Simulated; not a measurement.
Records of electronic-structure calculations.

## How much does Si in Cu(111), 2x2 scatter?

The cell holds 44 atoms: 43 Cu and 1 Si. Its edges and angles: a = 5.112 Å, b = 5.112 Å, c = 23.005 Å, α = 86.8°, β = 93.2°, γ = 120.0°. It derives from Cu. Regions: lead, 24 atoms (24 Cu); scattering region, 20 atoms (19 Cu and 1 Si). The structure is stacked along c, and the current runs across the ab planes.

- method: plane-wave DFT, PBE, PAW files; relaxation with the lead's layers held; PAW set soft_1 (and 2 further levels or steps)
- program: unnamed code
- settings of one run: cutoff 420 eV, 5×5×1 k-mesh, Fermi-Dirac occupations, smearing width 0.1 eV, face Cu(111), defect Si, site substitutional, lateral cell 2x2, PAW set soft 1
- cost: 3 runs, 14 min in all on 4 threads of Intel Xeon Platinum 8259CL at 2.50GHz (Skylake/Cascade Lake), shared host (the runs of this entry)
- notes: This run has no spin polarisation although its electron count is odd.
- share of channels that pass, rigid: 0.848
- area resistance, rigid: 0.166 fΩ m²
- resistivity per at.% from the area resistance, times 3/4, rigid: 2.38 µΩ cm
- share of channels that pass, relaxed: 0.855
- area resistance, relaxed: 0.154 fΩ m²
- resistivity per at.% from the area resistance, times 3/4, relaxed: 2.22 µΩ cm

The plane of defects adds 0.15 fΩ m². Scaled to one atomic per cent that is 3.0 µΩ cm as it stands and 2.2 with the factor 3/4 for isotropic scattering on a spherical Fermi surface. These are rough estimates of the dilute value, not bounds. One Si in each 2x2 cell reflects 15 % of the lead's channels.

[Hosts, paths, dates, database ids (printed as entryN), source tags and the programs' standing remarks are cut or masked in the printed files.]
